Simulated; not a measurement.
# Static equation of state of random alloy of the zinc-blende GaP-GaAs line, x = 0.875 (64 atoms)

The cell holds 64 atoms: 32 Ga, 28 As and 4 P. Its edges and angles: a = 11.441 Å, b = 11.444 Å, c = 11.442 Å, α = 90.0°, β = 90.0°, γ = 90.0°. It derives from GaP and GaAs. The starting structure: Zinc-blende GaP-GaAs: 64 atoms, 28 of 32 P sites given to As at random, cell and internal coordinates interpolated linearly between the end members (Vegard's rule); not relaxed, displaced by a Gaussian of 0.02 Å. Lattice constants are starting values near those of PBE.

Calculated with an electronic-structure code: Kohn-Sham DFT, PBE, PAW (set soft_2), plane waves; cutoff 420 eV, Γ point, fermi-dirac smearing of 0.05 eV. Cell and atoms were relaxed first, to V0 = 23.408 Å³ an atom at a residual P0 = 0.012 GPa. The cell was then scaled evenly, and the atoms were relaxed at each volume.

| volume (Å³/atom) | pressure (GPa) |
| --- | --- |
| 21.067 | 8.492 |
| 22.003 | ? |
| 22.705 | 1.980 |
| 24.110 | -1.133 |
| 24.812 | -2.048 |

**Question.** Fit the third-order Birch–Murnaghan equation to the rows given and interpolate to the withheld row.

**Working.**

Take the Eulerian strain f = ½[(V0/V)^(2/3) − 1] and the normalised pressure F = (P − P0) / [3f(1 + 2f)^(5/2)]. The third-order Birch–Murnaghan equation is then the line F = B0 + (3/2)B0(B′ − 4) f, so u = f and v = F.

```
      u = f  v = F (GPa)
  0.0363830      65.1764
  0.0102566      60.7949
-0.00975673      41.0911
 -0.0190504      39.7337
```

With n = 4: mean u = 0.00445812, mean v = 51.6990, Σ(u − ū)² = 0.0018075, Σ(u − ū)(v − v̄) = 0.91508. Slope b = 0.91508 / 0.0018075 = 506.26; intercept a = v̄ − b ū = 49.442.

So B0 = a = 49.4 GPa and B′ = 4 + 2b/(3a) = 10.8. At the withheld volume f = 0.02106, F = a + b f = 60.10 GPa, and P = P0 + 3f(1 + 2f)^(5/2) F.

Prediction at 22.003: 4.221 GPa. The run gave 4.451 GPa, so the fit is low by 0.23 GPa (5.2 % of the value).

The series isn't one smooth equation of state: even a line fitted to all rows, the withheld one included, misses F by up to 9.0 %. B0 and B′ are then only the numbers of this fit, not moduli of the material. Among the rows given, the largest miss of the fit is at 21.067, by 0.35 GPa (3.3 % of the range of the table).

Limits: Static cells at zero temperature; the cell shape is held. The program notes that the SCF threshold of these relaxations is loose for the stress. Only the Γ point is sampled, in a cell whose shortest periodic width is 11 Å.

Wall times in the study that this comes from, which may hold more runs than are used here (PBE, Ga8As7P, 64 atoms, k-mesh 1×1×1, cutoff 420 eV), all on 4 threads of Arm Neoverse V1, shared host:

| run | runs | wall time |
| --- | --- | --- |
| SCF and DOS | 1 | 37 s |
| relaxation of atoms | 5 | 47 to 53 s each |

[Logs are printed without paths, hosts, clocks, repeated set-up lines and the standing remarks that a program may print on its own settings, such as how far it seeks lower states.]

[Hosts, paths, dates, database ids (printed as entryN), source tags and the programs' standing remarks are cut or masked in the printed files.]
